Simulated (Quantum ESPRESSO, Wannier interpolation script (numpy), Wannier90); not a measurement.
# Berry curvature and Hall response of 2H MnSeTe monolayer, part 3 of 3

Aim: the intrinsic anomalous Hall and Nernst conductivities of 2H MnSeTe monolayer, and how far they are converged.

Quantum ESPRESSO and Wannier90; PBE, plane waves, spinors with spin–orbit coupling; Wannier interpolation.

So far. Step 3 (Relaxation): Over 11 geometries the lattice constant goes from 3.550 to 3.595 Å and the thickness between the outer atoms from 3.20 to 3.17 Å; the total force ends at 0.010 eV/Å. Step 4 (SCF on spinors): The run ends ferromagnetic, in the typed pattern.

**11. Sums over the zone**

Level of this step: Wannier interpolation of PBE plane-wave DFT on spinors with spin-orbit coupling, PseudoDojo norm-conserving fully relativistic potentials; rigid bands, intrinsic parts; majority spin along the axis (Wannier interpolation script (numpy)).

The Berry curvature peaks sharply where spin–orbit coupling splits states near the Fermi energy, so the sum is repeated on finer meshes, and a temperature smooths the occupation step.

A script takes Wannier90's subspace and gauge as they are, with no iterations of its own, and reads the exact spin matrices. Pairs of states closer than 0.02 eV are damped in the spin and orbital sums (the key broadening serves the optics alone). Meshes are rounded to multiples of the Wannier mesh, and the results are averaged over the point group, which imposes its zeros and equalities. The cell holds 16.5 Å along the normal, vacuum included. Logs give S/cm of that cell; tables and results give the sheet's conductance, and components with a current or field along the normal have no meaning. The axis is that of the majority spin, which the programs print as a positive magnetization.

berry.in reads:

```
seed = w
model = wannier90
reduce_mesh = true
fermi_energy = 1.13185
temperature = 300
threads = 4
electrons = 19
moments = -0.000 -0.000 3.183  0.000 -0.000 -0.117  -0.000 0.000 -0.171
meshes = 55 55 1  110 110 1  170 170 1
outer_window = -12.95 20.1
frozen_window = -12.95 4.13
broadening = 0.05
plane = -0.5 -0.5 -0.0  1 0 0  0 1 0
plane_points = 61
node_window = 0.2
node_mesh = 14
```

Command:

```sh
$ python berry.py berry.in
```

Log:

```text
Wannier interpolation of Berry-phase quantities

 bands 94, functions 28, k-points 25 (5 5 1), neighbours 8
 states in the outer window: 86 to 92; frozen: 26 to 26
 subspace: Omega_I = 30.3260 A^2 [...]; least singular value of the projections 2.59e-01; [...]; share on the trial orbitals 0.9202
 total spread 44.2738 A^2
   n      centre (A)                     spread (A^2)
   1    0.0000    0.0000    7.4528     2.0757
   2    0.0000    0.0000    7.3913     2.2774
   3    0.0000    0.0000    8.3427     0.6700
   4    0.0000    0.0000    8.3409     1.0643
   5    0.0000   -0.0036    8.3414     0.6462
   6    0.0000   -0.0084    8.3249     0.8714
[...]
sums are averaged over 6 operations of the point group (3 with time reversal)
 Fermi level of the model for 19 electrons at 300 K: 1.2064 eV (+75 meV from the typed one)
 model ready after 1 s

 anomalous Hall conductivity at the Fermi level (S/cm)
   mesh            T = 0: yz          zx          xy    |  T: yz          zx          xy       seconds   points summed
   55   55    1          0.0         0.0      -232.4  |         0.0         0.0      -125.6       0.8      3025
  110  110    1          0.0         0.0      -169.9  |         0.0         0.0      -126.4       0.6      2300
  170  170    1          0.0         0.0      -193.2  |         0.0         0.0      -128.2       1.4      5250
 mesh 55 55 1: spin Hall z:xy x:yz y:zx      60.1      -0.5       9.0; orbital     397.2    -104.5     -56.1; Nernst   0.000   0.000   0.242
 mesh 110 110 1: spin Hall z:xy x:yz y:zx      58.8      -0.5       9.7; orbital     397.1    -104.3     -51.9; Nernst   0.000   0.000   0.149
 mesh 170 170 1: spin Hall z:xy x:yz y:zx      60.1      -0.5       9.9; orbital     396.3    -104.4     -51.6; Nernst   0.000   0.000   0.208
 largest part removed by the averaging on the shifted mesh 55 55 1 (noise of model and mesh): ahc 1, shc 1, ohc 25

 at the Fermi level, T = 300 K: states below 19.000, density of states 1.833 /eV a cell
 anomalous Nernst conductivity yz zx xy (A/(m K)):     0.000     0.000     0.208
 plasma energies xx yy zz (eV):    2.220    2.220    0.000
 spin moment of the model (muB):    0.000    0.000    3.009
 orbital moment about the atoms (muB):   0.0000   0.0000   0.0134
 spin Hall conductivity ((hbar/e) S/cm); rows current, columns field
   x        16.7        0.0        0.0
             0.0      -16.7       -0.5
             0.0       -9.9        0.0
   y         0.0      -16.7        0.5
           -16.7        0.0        0.0
             9.9        0.0        0.0
   z         0.0       60.1        0.0
           -60.1        0.0        0.0
             0.0        0.0        0.0
 orbital (atom-centred) Hall conductivity ((hbar/e) S/cm); rows current, columns field
   x       -28.6        0.0        0.0
             0.0       28.6     -104.4
             0.0       51.6        0.0
   y         0.0       28.6      104.4
            28.6        0.0        0.0
           -51.6        0.0        0.0
   z         0.0      396.3        0.0
          -396.3        0.0        0.0
             0.0        0.0        0.0
 Berry curvature dipole D_ab:   0.0000  -0.0053   0.0000   0.0053   0.0000   0.0000   0.0000   0.0000   0.0000

[...]
curvature map on 61 x 61 points: largest |Omega| x y z (A^2)        8.7        8.5      310.4

 touching points of neighbouring bands within 0.2 eV: 0 found (0 s; the search isn't exhaustive)
    k (fractional)              lower band  E-EF (eV)  Chern number

 done after 5 s
```

Wall time 5.2 s (4 threads of Intel Xeon 6975P-C (Granite Rapids), shared host); peak memory 0.19 GiB.

Counting electrons on the dense mesh moves the Fermi energy by +75 meV from the typed one; the mesh and smearing of the self-consistent run and the miss of the model all enter. All sums of the script use the moved value.

The model follows the run's bands within 1.5 eV of the Fermi energy to 13 meV r.m.s. and 57 meV at worst, inside the 50 and 400 meV that were set as limits.

On the meshes from coarse to fine the Hall conductance at 300 K reads -0.534, -0.537 and -0.545 e²/h. The last step changes it by about 1 %, so at the Fermi energy the sum has settled for this model.

On the meshes from coarse to fine the spin Hall component z:xy at 300 K reads 0.256, 0.250 and 0.256 (hbar/e) e²/h. The last step changes it by about 2 %, so at the Fermi energy the sum has settled for this model.

T = 300 K, mesh [170, 170, 1]. Table of anomalous Hall conductivity, xy by shift of the Fermi energy, zero at the neutral filling:

shift of the Fermi energy (eV), anomalous Hall conductivity, xy (e²/h) and a bar from the least value:
```
    -1.50      -0.47 ##############
    -1.35      -1.51 
    -1.20      -0.68 ###########
    -1.05      -0.05 ####################
    -0.95       0.46 ###########################
    -0.80       0.45 ##########################
    -0.65       0.01 #####################
    -0.50      -0.07 ###################
    -0.35      -0.05 ####################
    -0.20       0.16 #######################
    -0.05      -0.18 ##################
     0.00      -0.55 #############
     0.05      -0.41 ###############
     0.20      -0.32 ################
     0.35      -0.79 ##########
     0.50      -0.82 #########
     0.65      -0.78 ##########
     0.80      -0.43 ###############
     0.95       0.71 ##############################
     1.05       0.04 #####################
     1.20      -1.11 #####
     1.35      -0.75 ##########
     1.50      -0.15 ##################
```

T = 300 K, mesh [170, 170, 1]. The spin Hall conductivity, z:xy by shift of the Fermi energy, zero at the neutral filling:

```tsv
shift of the Fermi energy (eV)	spin Hall conductivity, z:xy ((hbar/e) e²/h)
-1.50	-0.605
-1.40	-0.701
-1.30	-0.5
-1.20	0.536
-1.10	0.911
-1.00	0.728
-0.90	0.569
-0.80	0.371
-0.65	0.122
-0.55	0.063
-0.45	0.052
-0.35	0.041
-0.25	-0.001
-0.15	-0.133
-0.05	0.108
0.00	0.256
0.05	0.22
0.15	0.247
0.25	0.5
0.35	0.472
0.45	0.318
0.55	0.344
0.65	0.411
0.80	0.247
0.90	-0.034
1.00	-0.329
1.10	0.298
1.20	0.526
1.30	0.557
1.40	0.486
1.50	0.601
```

Sign(Ω) log10(1 + |Ω|/Å²), Ω along z of the filled states over k along [1.0, 0.0, 0.0] and k along [0.0, 1.0, 0.0].

Values, 12 rows by 16 columns, each cell a mean:
```
-0.11  0.34  0.49  0.53  0.49  0.57  0.46  0.27 -0.31 -0.46 -0.50 -0.44 -0.41 -0.47 -0.47 -0.39
-0.44 -0.21  0.20  0.40  0.49  0.46  0.39  0.22 -0.25 -0.44 -0.49 -0.39 -0.29 -0.30 -0.42 -0.48
-0.51 -0.40 -0.13  0.12  0.03  0.13  0.15  0.07 -0.03 -0.31 -0.49 -0.46 -0.32 -0.27 -0.31 -0.43
-0.53 -0.47 -0.01  0.46  0.94 -0.20 -0.62  0.21  0.77  0.29 -0.16 -0.51 -0.48 -0.42 -0.42 -0.46
-0.47 -0.41  0.00  0.50  0.90  0.67 -0.19 -0.09  0.60  0.89  0.51 -0.02 -0.40 -0.46 -0.47 -0.48
-0.34 -0.28 -0.10  0.33  0.97  0.62 -0.12 -0.25 -0.16  0.39  0.84  0.67 -0.03 -0.24 -0.32 -0.35
 0.32  0.31  0.27  0.19  0.38 -0.10 -0.30 -0.28 -0.24 -0.28 -0.02  0.15  0.06  0.20  0.29  0.32
 0.51  0.50  0.50  0.49  0.25  0.11 -0.45 -0.10  0.24  0.22  0.14 -0.50  0.23  0.19  0.50  0.51
 0.43  0.39  0.40  0.46  0.54  0.36  0.14  0.34  0.94  0.97  0.82  0.73  0.07  0.22  0.60  0.48
 0.40  0.28  0.24  0.29  0.40  0.57  0.40  0.17  0.22  0.37  0.47  0.38  0.07  0.24  0.48  0.53
 0.51  0.40  0.27  0.26  0.33  0.54  0.46  0.26 -0.19 -0.28 -0.28 -0.31 -0.29 -0.17  0.22  0.46
 0.38  0.49  0.47  0.37  0.38  0.54  0.47  0.28 -0.30 -0.43 -0.50 -0.54 -0.50 -0.45 -0.35  0.07
```
Columns: k along [1.0, 0.0, 0.0] from -0.5 to 0.5; rows upwards: k along [0.0, 1.0, 0.0] from -0.5 to 0.5.

**12. Spin Hall conductivity by postw90**

postw90 gives one component by its own formula, as a check of size and sign.

w.win reads:

```
(the same file with)
berry = true
berry_task = shc
shc_method = qiao
berry_kmesh = 50 50 1
shc_alpha = 1
shc_beta = 2
shc_gamma = 3
kubo_adpt_smr = false
kubo_smr_fixed_en_width = 0.02
fermi_energy_min = 0.1318
fermi_energy_max = 2.1318
fermi_energy_step = 0.1
```

Command:

```sh
$ OMP_NUM_THREADS=1 mpirun -n 4 postw90.x w > shc.out
```

Log:

```text
[excerpt: banners, tables of k-points and intermediate centres left out]
                                    SYSTEM
                                    ------
                              Lattice Vectors (Ang)
                    a_1     3.594823   0.000000   0.000000
                    a_2    -1.797411   3.113208   0.000000
                    a_3     0.000000   0.000000  16.470000
                   Unit Cell Volume:     184.32284  (Ang^3)
                        Reciprocal-Space Vectors (Ang^-1)
                    b_1     1.747843   1.009118  -0.000000
                    b_2     0.000000   2.018235   0.000000
                    b_3     0.000000  -0.000000   0.381493
 *----------------------------------------------------------------------------*
 |   Site       Fractional Coordinate          Cartesian Coordinate (Ang)     |
 +----------------------------------------------------------------------------+
 | mn   1   0.00000   0.00000   0.50731   |    0.00000   0.00000   8.35541    |
 | se   1   0.33333   0.66667   0.59254   |   -0.00000   2.07547   9.75918    |
 | te   1   0.33333   0.66667   0.40015   |   -0.00000   2.07547   6.59041    |
 *----------------------------------------------------------------------------*
 *-------------------------------- POSTW90 -----------------------------------*
 |  Number of Wannier Functions               :                28             |
 |  Number of electrons per state             :                 1             |
 |  Scissor shift applied to conduction bands :             0.000             |
 |  Number of valence bands                   :       not defined             |
 |  Fermi energy     :      21 steps from    0.132 to    2.132 eV             |
 |  Output verbosity (1=low, 5=high)          :                 1             |
[... cut ...]
 | Completeness relation is fully satisfied [Eq. (B1), PRB 56, 12847 (1997)]  |
 +----------------------------------------------------------------------------+
 |                  b_k Vectors (Ang^-1) and Weights (Ang^2)                  |
 |                  ----------------------------------------                  |
 |            No.         b_k(x)      b_k(y)      b_k(z)        w_b           |
 |            ---        --------------------------------     --------        |
 +----------------------------------------------------------------------------+
 |                           b_k Directions (Ang^-1)                          |
 |                           -----------------------                          |
 |            No.           x           y           z                         |
 |            ---        --------------------------------                     |
 +----------------------------------------------------------------------------+
 Reading restart information from file w.chk :
 written on   at 02:25:48 ... done
 Reading overlaps from w.mmn in get_AA_R
 Computed and read Wannier centres different. This can happen for guiding_centres=T
 Reading spin matrices from w.spn in get_SS_R : Created
 Reading spin matrices from w.spn in get_SHC_R : Created
 Reading overlaps from w.mmn in get_SHC_R
 Properties calculated in module  b e r r y
   * Spin Hall Conductivity
     Qiao's SHC (Phys.Rev.B 98.214402)
     Fermi energy scan
 Calculation started
   k-points       wall      diff
 Interpolation grid: 50 50 1
 Using fixed smearing
       fixed smearing width    0.020 eV
 Output data files related to Spin Hall conductivity:
   * w-shc-fermiscan.dat
 All done: postw90 exiting
```

T = 0 K, mesh [50, 50, 1]. Spin Hall conductivity, z:xy against shift of the Fermi energy, zero at the Fermi energy typed for the model:

```tsv
shift of the Fermi energy (eV)	spin Hall conductivity, z:xy ((hbar/e) e²/h)
-1.000	0.978
-0.900	0.67
-0.800	0.497
-0.700	0.3
-0.600	0.139
-0.500	0.054
-0.400	0.047
-0.300	0.043
-0.200	-0.002
-0.100	-0.114
0.000	0.014
0.100	0.175
0.200	0.232
0.300	0.308
0.400	0.498
0.500	0.29
0.600	0.088
0.700	0.414
0.800	0.368
0.900	0.182
1.000	-0.054
```

The scan is centred on the Fermi energy typed for the model. At zero temperature and on this coarse mesh it is a rough check: at zero shift it gives 0.014 against 0.256 from the script's dense sum, whose Fermi energy is moved by +75 meV.

**13. By hand**

The log gives -128.2 S/cm for a cell 16.47 Å high. A sheet's conductance is that value times the height: -128.2 S/cm × 16.47×10⁻⁸ cm = -2.112×10⁻⁵ S. One quantum is e²/h = 3.874×10⁻⁵ S, so the sheet carries -0.545 e²/h, whatever the vacuum.

**14. Outcome**

```yaml
state: ferromagnetic
anomalous_hall_conductivity_at_300_k_sigma_xy: -0.545 e²/h
anomalous_nernst_conductivity_at_300_k: 0.34 nA/K, in doubt
spin_hall_conductivity_z_xy_spin_current_field_at_300_k: 0.256 (hbar/e) e²/h
wannier_functions: 28, miss along the path 13 meV r.m.s. near the Fermi energy
```

In words: At 300 K the intrinsic Hall conductivity of the sheet is -0.545 e²/h. The spin Hall conductivity z:xy is 0.256 (hbar/e) e²/h. In doubt: the Nernst value (not converged in the mesh; not checked against a second model). A shift of the Fermi energy by ±0.1 eV moves the largest component between -0.545 and 0.307 e²/h, so doping, disorder or another functional can change it much. The curvature is concentrated in small spots (up to 310 Å² on the map), which is why the sums need dense meshes. In the results only the spin Hall component with the spin along the moments is given; where spin–orbit splittings are small, it also hangs on the damping of close pairs (0.02 eV here). Only the intrinsic part is computed; wherever there are carriers, scattering adds side-jump and skew parts of either sign. The typed magnetic state was kept; it was not shown to be the lowest, and a real sample may order otherwise.

[Logs and program files are shortened in this print: banners, set-up blocks, solver, clock and traceback lines can be left out without a mark of their own.]

[Logs are printed without paths, hosts, clocks, repeated set-up lines and the standing remarks that a program may print on its own settings, such as how far it seeks lower states.]

[Hosts, paths, dates, database ids (printed as entryN), source tags and the programs' standing remarks are cut or masked in the printed files.]

[Where a cell is said to come from a database of computed structures, the database is the Materials Project.]

[Lattice constants of own cells that a recipe calls measured were typed without a cited source.]

[This study's Quantum ESPRESSO runs used version 7.5.]
